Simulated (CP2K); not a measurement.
## Core excitations of quinoline

Where do the core excitations of quinoline lie (N K edge), and which settings decide that?

Main program and level: CP2K 2026.2; linear-response TDDFT with core-valence separation, all-electron GAPW.

## Step 1: The starting structure

Bond lengths: C1–C2 1.390 Å, C2–C3 1.398 Å, C3–C4 1.389 Å, C4–N5 1.346 Å, N5–C6 1.351 Å, C6–C7 1.382 Å, C7–C8 1.389 Å, C4–C9 1.412 Å, C8–C9 1.401 Å, C1–C10 1.393 Å, C9–C10 1.406 Å, C1–H11 1.087 Å, C2–H12 1.087 Å, C3–H13 1.087 Å. Angles: C1–C2–C3 119.9°, C1–C2–H12 120.3°, C3–C2–H12 119.8°, C2–C1–C10 119.6°, C2–C1–H11 120.2°, C10–C1–H11 120.2°, C2–C3–C4 121.8°, C2–C3–H13 119.5°, C4–C3–H13 118.7°, C3–C4–N5 119.5°, C3–C4–C9 118.1°, N5–C4–C9 122.3°, C4–N5–C6 117.9°, N5–C6–C7 124.0°.

## Step 2: Relaxing the start structure

The start structure is a rough guess, built from the bonding pattern.

File run.inp:

```
&GLOBAL
  PROJECT mol
  RUN_TYPE GEO_OPT
  PRINT_LEVEL LOW
  PREFERRED_DIAG_LIBRARY SCALAPACK
&END GLOBAL
&MOTION
  &GEO_OPT
    OPTIMIZER BFGS
    MAX_ITER 60
    MAX_FORCE 6.0E-4
    MAX_DR 6.0E-3
    RMS_DR 3.0E-3
  &END GEO_OPT
&END MOTION
&FORCE_EVAL
  &DFT
    BASIS_SET_FILE_NAME BASIS_MOLOPT_UZH
    POTENTIAL_FILE_NAME POTENTIAL_UZH
    CHARGE 0
    &MGRID
      CUTOFF 320
      REL_CUTOFF 40
    &END MGRID
    &SCF
      EPS_SCF 1.0E-6
      MAX_SCF 60
    &END SCF
    &XC
      &XC_FUNCTIONAL PBE
      &END XC_FUNCTIONAL
    &END XC
  &END DFT
  &SUBSYS
    &CELL
      ABC 15 15 15
      PERIODIC XYZ
    &END CELL
    &TOPOLOGY
      &CENTER_COORDINATES
      &END CENTER_COORDINATES
    &END TOPOLOGY
    &COORD
      C     2.119700    1.130700   -0.240000
      C     2.450600   -0.095300    0.326100
      C     1.445800   -1.025500    0.609500
      C     0.109000   -0.762400    0.340800
      N    -0.821100   -1.690100    0.631800
      C    -2.111900   -1.400500    0.357000
      C    -2.533700   -0.210200   -0.204300
      C    -1.571300    0.746000   -0.503800
      C    -0.221500    0.483900   -0.234000
      C     0.786200    1.422000   -0.520500
      H     2.896500    1.857500   -0.462400
      H     3.487100   -0.333900    0.549400
      H     1.711300   -1.982500    1.052200
      H    -2.822600   -2.182000    0.610600
      H    -3.584000   -0.031600   -0.403400
      H    -1.875900    1.690800   -0.945800
      H     0.535600    2.383100   -0.963200
    &END COORD
    &KIND C
      BASIS_SET TZV2P-MOLOPT-PBE-GTH-q4
      POTENTIAL GTH-PBE-q4
    &END KIND
    &KIND N
      BASIS_SET TZV2P-MOLOPT-PBE-GTH-q5
      POTENTIAL GTH-PBE-q5
    &END KIND
    &KIND H
      BASIS_SET TZV2P-MOLOPT-PBE-GTH-q1
      POTENTIAL GTH-PBE-q1
    &END KIND
  &END SUBSYS
&END FORCE_EVAL
```

Launch:

```
$ OMP_NUM_THREADS=2 cp2k.psmp -i run.inp -o run.out
```

Numbers of over 12 decimals in the logs are rounded to 6 here.

The log of the run:

```text
 [... set-up and first SCF ...]
    19 DIIS/Diag.  0.64E-06    2.2     0.00000069       -65.2829683029 -2.87E-12
  *** SCF run converged in    19 steps ***
  Electronic density on regular grids:        -48.0000000004       -0.0000000004
  Core density on regular grids:               47.9999999964       -0.0000000036
  Total charge density on r-space grids:       -0.0000000040
  Total charge density g-space grids:          -0.0000000040
  Overlap energy of the core charge distribution:               4.61857e-06
[...]
Total charge density on r-space grids:       -0.0000000025
  Total charge density g-space grids:          -0.0000000025
  Overlap energy of the core charge distribution:               4.03669e-06
  Self energy of the core charge distribution:               -154.677084
  Core Hamiltonian energy:                                     48.192382
  Hartree energy:                                              61.847247
  Exchange-correlation energy:                                -20.650588
  Total energy:                                               -65.288040
 ENERGY| Total FORCE_EVAL ( QS ) energy [hartree]            -65.288040
```

Elapsed: 9.9 min, on 2 threads of Arm Neoverse V1, shared host; peak memory 1.6 GiB; 16 min of CPU time.

The optimisation converged. Bond lengths (Å): C1–C2 1.417, C1–C10 1.380, C2–C3 1.380, C3–C4 1.420, C4–N5 1.370, C4–C9 1.436, N5–C6 1.325, C6–C7 1.418, C7–C8 1.378, C8–C9 1.418, C9–C10 1.420, C–H 1.089 to 1.094.

## Step 3: N K edge, PBEh(45%), aug-cc-pVDZ

One atom of each bonding pattern is excited: N5 (bonded to 2 C).

File run.inp:

```
&GLOBAL
  PROJECT mol
  RUN_TYPE ENERGY
  PRINT_LEVEL LOW
  PREFERRED_DIAG_LIBRARY SCALAPACK
&END GLOBAL
&FORCE_EVAL
  &DFT
    BASIS_SET_FILE_NAME EMSL_BASIS_SETS
    POTENTIAL_FILE_NAME POTENTIAL
    AUTO_BASIS RI_XAS MEDIUM
    CHARGE 0
    &MGRID
      CUTOFF 300
      REL_CUTOFF 50
      NGRIDS 5
    &END MGRID
    &QS
      METHOD GAPW
    &END QS
    &POISSON
      PERIODIC NONE
      PSOLVER WAVELET
    &END POISSON
    &SCF
      SCF_GUESS ATOMIC
      EPS_SCF 1.0E-07
      MAX_SCF 60
    &END SCF
    &XC
      &XC_FUNCTIONAL
        &HYB_GGA_XC_PBEH
          _BETA 0.45
        &END HYB_GGA_XC_PBEH
      &END XC_FUNCTIONAL
      &HF
        FRACTION 0.45
        &MEMORY
          MAX_MEMORY 6000
        &END MEMORY
      &END HF
    &END XC
    &XAS_TDP
      &DONOR_STATES
        DEFINE_EXCITED BY_INDEX
        ATOM_LIST 5
        STATE_TYPES 1s
        N_SEARCH 10
        LOCALIZE
      &END DONOR_STATES
      TAMM_DANCOFF T
      N_EXCITED 30
      GRID N 150 200
      &KERNEL
        RI_REGION 3
        &XC_FUNCTIONAL
          &HYB_GGA_XC_PBEH
            _BETA 0.45
          &END HYB_GGA_XC_PBEH
        &END XC_FUNCTIONAL
        &EXACT_EXCHANGE
          FRACTION 0.45
        &END EXACT_EXCHANGE
      &END KERNEL
    &END XAS_TDP
    &LOCALIZE
    &END LOCALIZE
  &END DFT
  &SUBSYS
    &CELL
      ABC 16 16 16
      PERIODIC NONE
    &END CELL
    &TOPOLOGY
      &CENTER_COORDINATES
      &END CENTER_COORDINATES
    &END TOPOLOGY
    &COORD
      C     2.095093    1.181612   -0.227648
      C     2.455916   -0.070907    0.329264
      C     1.493259   -1.021666    0.601277
      C     0.125442   -0.759436    0.326044
      N    -0.794829   -1.735034    0.607800
      C    -2.065769   -1.469180    0.342644
      C    -2.531106   -0.248060   -0.208635
      C    -1.615931    0.741974   -0.494702
      C    -0.240885    0.511254   -0.234809
      C     0.773476    1.468321   -0.503133
      H     2.869142    1.919212   -0.438969
      H     3.503941   -0.281773    0.542793
      H     1.746358   -1.992249    1.026835
      H    -2.780254   -2.264194    0.575224
      H    -3.595361   -0.109378   -0.395284
      H    -1.930747    1.697762   -0.916949
      H     0.492255    2.431741   -0.931752
    &END COORD
    &KIND C
      BASIS_SET aug-cc-pVDZ
      POTENTIAL ALL
    &END KIND
    &KIND N
      BASIS_SET aug-cc-pVDZ
      POTENTIAL ALL
    &END KIND
    &KIND H
      BASIS_SET aug-cc-pVDZ
      POTENTIAL ALL
    &END KIND
  &END SUBSYS
&END FORCE_EVAL
```

The log of the run:

```text
[banner, memory and clock lines left out]
 [... set-up lines ...]
 [... banner ...]
 TOTAL NUMBERS AND MAXIMUM NUMBERS
  Total number of            - Atomic kinds:                                   3
                             - Atoms:                                         17
                             - Shell sets:                                   115
                             - Shells:                                       125
                             - Primitive Cartesian functions:                219
                             - Cartesian basis functions:                    313
                             - Spherical basis functions:                    293
  Maximum angular momentum of the orbital basis functions:                     2
 SCF PARAMETERS         Density guess:                                    ATOMIC
                        max_scf:                                              60
                        max_scf_history:                                       0
                        max_diis:                                              4
                        eps_scf:                                        1.00E-07
                        eps_scf_history:                                0.00E+00
                        eps_diis:                                       1.00E-01
                        eps_eigval:                                     1.00E-05
                        level_shift [a.u.]:                             0.000000
                        Mixing method:                           DIRECT_P_MIXING
                        No outer SCF
 Extrapolation method: initial_guess
 Number of electrons:                                                         68
 Number of occupied orbitals:                                                 34
 Number of molecular orbitals:                                                34
 Number of orbital functions:                                                293
 Number of independent orbital functions:                                    293
 SCF WAVEFUNCTION OPTIMIZATION
  Step     Update method      Time    Convergence         Total energy    Change
     1 P_Mix/Diag. 0.40E+00   64.7     8.02827645      -404.9582269321 -4.05E+02
     2 P_Mix/Diag. 0.40E+00   10.5     4.67787553      -403.2080091132  1.75E+00
     3 P_Mix/Diag. 0.40E+00   10.5     2.73396000      -402.3955706958  8.12E-01
     4 P_Mix/Diag. 0.40E+00   10.5     1.60748743      -401.9984582613  3.97E-01
     5 P_Mix/Diag. 0.40E+00   10.5     0.94253021      -401.7937767097  2.05E-01
     6 P_Mix/Diag. 0.40E+00   10.4     0.55053654      -401.6834263194  1.10E-01
     7 P_Mix/Diag. 0.40E+00   10.5     0.31969473      -401.6218494264  6.16E-02
     8 P_Mix/Diag. 0.40E+00   10.7     0.18425440      -401.5866340598  3.52E-02
     9 P_Mix/Diag. 0.40E+00   10.7     0.10520193      -401.5661550604  2.05E-02
    10 P_Mix/Diag. 0.40E+00   10.5     0.05936545      -401.5541136299  1.20E-02
    11 DIIS/Diag.  0.58E-03   10.6     0.05362851      -401.5469825783  7.13E-03
    12 DIIS/Diag.  0.21E-04   10.6     0.00016039      -401.5364346378  1.05E-02
    13 DIIS/Diag.  0.71E-05   10.5     0.00012874      -401.5364346429 -5.13E-09
    14 DIIS/Diag.  0.55E-05   10.5     0.00007538      -401.5364346434 -4.51E-10
    15 DIIS/Diag.  0.16E-05   10.3     0.00001854      -401.5364346435 -1.32E-10
    16 DIIS/Diag.  0.82E-06   10.3     0.00000497      -401.5364346435 -1.11E-11
    17 DIIS/Diag.  0.77E-06   10.3     0.00000122      -401.5364346435 -8.53E-13
    18 DIIS/Diag.  0.93E-07   10.4     0.00000033      -401.5364346435 -5.68E-14
    19 DIIS/Diag.  0.44E-07   10.4     0.00000031      -401.5364346435 -7.96E-13
    20 DIIS/Diag.  0.25E-07   10.4     0.00000006      -401.5364346435  2.84E-13
  *** SCF run converged in    20 steps ***
  Electronic density on regular grids:        -49.3679372960       18.6320627040
  Core density on regular grids:               68.0000000000       -0.0000000000
  Hard and soft densities (Lebedev):         -476.8844088845     -458.2523455652
  Total Rho_soft + Rho1_hard - Rho1_soft      -68.0000006153
  Total charge density (r-space):              -0.0000006153
  Total Rho_soft + Rho0_soft (g-space):        -0.0000007083
  Overlap energy of the core charge distribution:               1.6157e-05
  Self energy of the core charge distribution:               -319.687614
  Core Hamiltonian energy:                                    -70.235019
  Hartree energy:                                             127.745302
  Exchange-correlation energy:                                -12.722597
  Hartree-Fock Exchange energy:                               -25.072894
  GAPW| Exc from hard and soft atomic rho1:                   -20.090084
  GAPW| local Eh = 1 center integrals:                        -81.473544
  Total energy:                                              -401.536435
  !===========================================================================!
  !                              XAS TDP                                      !
  !    Starting TDDFPT driven X-rays absorption spectroscopy calculations     !
  !===========================================================================!
  # Create and initialize the XAS_TDP environment
 LOCALIZE| The spread relative to a set of orbitals is computed
 LOCALIZE| Orbitals to be localized: Those with index between          1 and       10
 LOCALIZE| Spread defined by the Berry phase operator
 LOCALIZE| Optimal unitary transformation generated by Jacobi algorithm
  XAS_TDP| Reference calculation: Restricted Closed-Shell Kohn-Sham
  XAS_TDP| Tamm-Dancoff Approximation (TDA): On
  XAS_TDP| Transition Dipole Representation: VELOCITY
  XAS_TDP| EPS_PGF_XAS: 1.0E-05 (= EPS_PGF_ORB)
  XAS_TDP| EPS_FILTER: 1.0E-10
  XAS_TDP| Radial Grid(s) Info: Kind,  na,  nr
                                   N, 150, 200
  XAS_TDP| RI Region's Radius:  3.00 Ang
  XAS_TDP| XC Kernel Functional(s) used for the kernel:
 [... set-up lines ...]
  XAS_TDP| Exact Exchange Kernel: Yes
  EXACT_EXCHANGE| Scale: 0.450
  EXACT_EXCHANGE| Potential : Coulomb
  EXACT_EXCHANGE| EPS_SCREENING: 1.0E-08
  XAS_TDP| Overlap matrix occupation:  1.00
  # Localizing core orbitals for better identification
    Spread Functional     sum_in -w_i ln(|z_in|^2)    sum_in w_i(1-|z_in|^2)
                          sum_in w_i(1-|z_in|^2)/n
    Initial Spread (Berry) :                 4.6196059951        4.5530856796
                                             0.4553085680
    Localization by iterative Jacobi rotation
    Localization  for spin   1 converged in      3 iterations
    Spread Functional     sum_in -w_i ln(|z_in|^2)    sum_in w_i(1-|z_in|^2)
                          sum_in w_i(1-|z_in|^2)/n
    Total Spread (Berry) :                   0.9570246874        0.9563608698
                                             0.0956360870
  # Diagonalize localized MOs wrt the KS matrix in the subspace of each excited
    atom for better donor state identification.
  # Assign the relevant subset of the   10  lowest energy MOs to excited atoms
                    Associated    Associated        Distance to   MO spread (Ang^2)
  Spin  MO index    atom index     atom kind    MO center (Ang)   -w_i ln(|z_ij|^2)
     1         1             5             N          1.782E-04           1.985E-02
  # Integrating the xc kernel on the atomic grids ...
      Excited atom, natoms in RI_REGION:
                 5                    9
  # Computing the RI 3-center Coulomb integrals ...
  # Computing the RI 3-center Exchange integrals for batch    1(/   1) of 1 atoms of kind: N
  # Start of calculations for donor state of type 1s for atom   5 of kind N
    The following localized MO(s) have been associated with the donor state(s)
    based on the overlap with the components of a minimal STO basis:
                                             Spin   MO index     overlap(sum)
                                                1          1          0.99000
    The next best overlap for spin 1 is 0.00000 for MO with index    1
    Mulliken population analysis retricted to the associated MO(s) yields:
                                                  Spin  MO index     charge
                                                     1         1      0.990
    Calculations done:
    First singlet XAS excitation energy (eV):                394.577357
  !===========================================================================!
  !     End of TDDFPT driven X-rays absorption spectroscopy calculations      !
  !===========================================================================!
 ENERGY| Total FORCE_EVAL ( QS ) energy [hartree]           -401.536435
```

Wall time 4.6 min (2 threads); peak memory 5.4 GiB.

293 basis functions. The leading line of an atom is its first one with 35 % of the strongest within 2.5 eV of its lowest line over the strength cut. The first lines with a strength over 0.0015, states within 0.01 eV together:

| atom | energy (eV) | states | strength, one atom |
| --- | --- | --- | --- |
| N5 (bonded to 2 C) | 394.58 | 1 | 0.0479 |
|  | 398.73 | 1 | 0.0030 |
|  | 400.46 | 1 | 0.0027 |
|  | 401.04 | 2 | 0.0030 |
|  | 402.05 | 1 | 0.0045 |
|  | 402.22 | 1 | 0.0024 |
|  | 402.27 | 1 | 0.0031 |

On this uncorrected scale the thresholds (GW2X ionisation energy less its shift, from the run below) lie at N5 400.6 eV; lines above them are discretised continuum.

Broadened with Gaussians of full width 0.5 eV, alike atoms added (oscillator strength per eV; rows of zeros left out):

| E (eV) | sum |
| --- | --- |
| 394.00 | 0.002 |
| 394.25 | 0.028 |
| 394.50 | 0.084 |
| 394.75 | 0.064 |
| 395.00 | 0.013 |
| 395.25 | 0.001 |
| 398.50 | 0.003 |
| 398.75 | 0.006 |
| 399.00 | 0.003 |
| 399.25 | 0.001 |
| 399.50 | 0.002 |
| 399.75 | 0.003 |
| 400.00 | 0.003 |
| 400.25 | 0.005 |
| 400.50 | 0.008 |
| 400.75 | 0.006 |
| 401.00 | 0.007 |
| 401.25 | 0.004 |
| 401.50 | 0.003 |
| 401.75 | 0.006 |
| 402.00 | 0.015 |
| 402.25 | 0.019 |
| 402.50 | 0.016 |
| 402.75 | 0.012 |
| 403.00 | 0.014 |
| 403.25 | 0.018 |

## Step 4: GW2X correction, N K edge

Changed: GW2X switched on. The orbitals of the earlier run with this functional and basis are copied in, so most of the SCF is skipped.

run.inp, as its differences from that of step 3:

```diff
@@ -25,3 +25,3 @@
     &SCF
-      SCF_GUESS ATOMIC
+      SCF_GUESS RESTART
       EPS_SCF 1.0E-07
@@ -64,2 +64,4 @@
       &END KERNEL
+      &GW2X
+      &END GW2X
     &END XAS_TDP
```

The log of the run:

```text
 [... SCF ...]
 Total energy:                                              -401.536435
 [...]
  # Start of calculations for donor state of type 1s for atom   5 of kind N
    The following localized MO(s) have been associated with the donor state(s)
    based on the overlap with the components of a minimal STO basis:
                                             Spin   MO index     overlap(sum)
                                                1          1          0.99000
    The next best overlap for spin 1 is 0.00000 for MO with index    1
    Mulliken population analysis retricted to the associated MO(s) yields:
                                                  Spin  MO index     charge
                                                     1         1      0.990
    - GW2X correction for donor MO with spin  1 and MO index    1:
                             iteration                convergence (eV)
                                     1                       13.635837
                                     2                        4.413011
                                     3                        0.142789
                                     4                        0.000118
      Final GW2X shift for this donor MO (eV):   4.595934
    Calculations done:
    First singlet XAS excitation energy (eV):                399.173291
    Ionization potentials for XPS (GW2X):                    405.164664
  !===========================================================================!
  !     End of TDDFPT driven X-rays absorption spectroscopy calculations      !
  !===========================================================================!
 ENERGY| Total FORCE_EVAL ( QS ) energy [hartree]           -399.368402
```

Run time: 83 s. Hardware: 2 threads; peak memory 5.7 GiB.

The closing ENERGY line (-399.368 Ha) differs from the SCF total energy (-401.536 Ha); it is printed after the GW2X step and isn't used here.

Against PBEh(45%) in aug-cc-pVDZ, the leading line moves by +4.59 eV, to 399.17 eV.

| atom | GW2X shift (eV) | core ionisation energy (eV) | leading line (eV) | term value (eV) |
| --- | --- | --- | --- | --- |
| N5 | 4.60 | 405.16 | 399.17 | 5.99 |

## Step 5: Another functional, N K edge

Changed: functional from PBEh(45%) to PBE0.

run.inp, as its differences from that of step 3:

```diff
@@ -32,3 +32,2 @@
         &HYB_GGA_XC_PBEH
-          _BETA 0.45
         &END HYB_GGA_XC_PBEH
@@ -36,3 +35,3 @@
       &HF
-        FRACTION 0.45
+        FRACTION 0.25
         &MEMORY
@@ -57,3 +56,2 @@
           &HYB_GGA_XC_PBEH
-            _BETA 0.45
           &END HYB_GGA_XC_PBEH
@@ -61,3 +59,3 @@
         &EXACT_EXCHANGE
-          FRACTION 0.45
+          FRACTION 0.25
         &END EXACT_EXCHANGE
```

The log of the run:

```text
 [... SCF ...]
 Total energy:                                              -401.502462
 [...]
  # Start of calculations for donor state of type 1s for atom   5 of kind N
    The following localized MO(s) have been associated with the donor state(s)
    based on the overlap with the components of a minimal STO basis:
                                             Spin   MO index     overlap(sum)
                                                1          1          0.98766
    The next best overlap for spin 1 is 0.00000 for MO with index    1
    Mulliken population analysis retricted to the associated MO(s) yields:
                                                  Spin  MO index     charge
                                                     1         1      0.987
    Calculations done:
    First singlet XAS excitation energy (eV):                387.811693
  !===========================================================================!
  !     End of TDDFPT driven X-rays absorption spectroscopy calculations      !
  !===========================================================================!
 ENERGY| Total FORCE_EVAL ( QS ) energy [hartree]           -401.502462
```

Elapsed: 4.6 min, on 2 threads; peak memory 5.4 GiB.

Against PBEh(45%) in aug-cc-pVDZ, the leading line moves by -6.77 eV, to 387.81 eV; the strength of N5's goes from 0.0479 to 0.0339. The next line of N5 over the strength cut lies 2.60 eV higher, against 4.15.

[end of part 1 of 2]

[Banner, clock and machine lines of the logs are left out without a mark of their own.]

[Logs are printed without paths, hosts, clocks, repeated set-up lines and the standing remarks that a program may print on its own settings, such as how far it seeks lower states.]

[Hosts, paths, dates, database ids (printed as entryN), source tags and the programs' standing remarks are cut or masked in the printed files.]
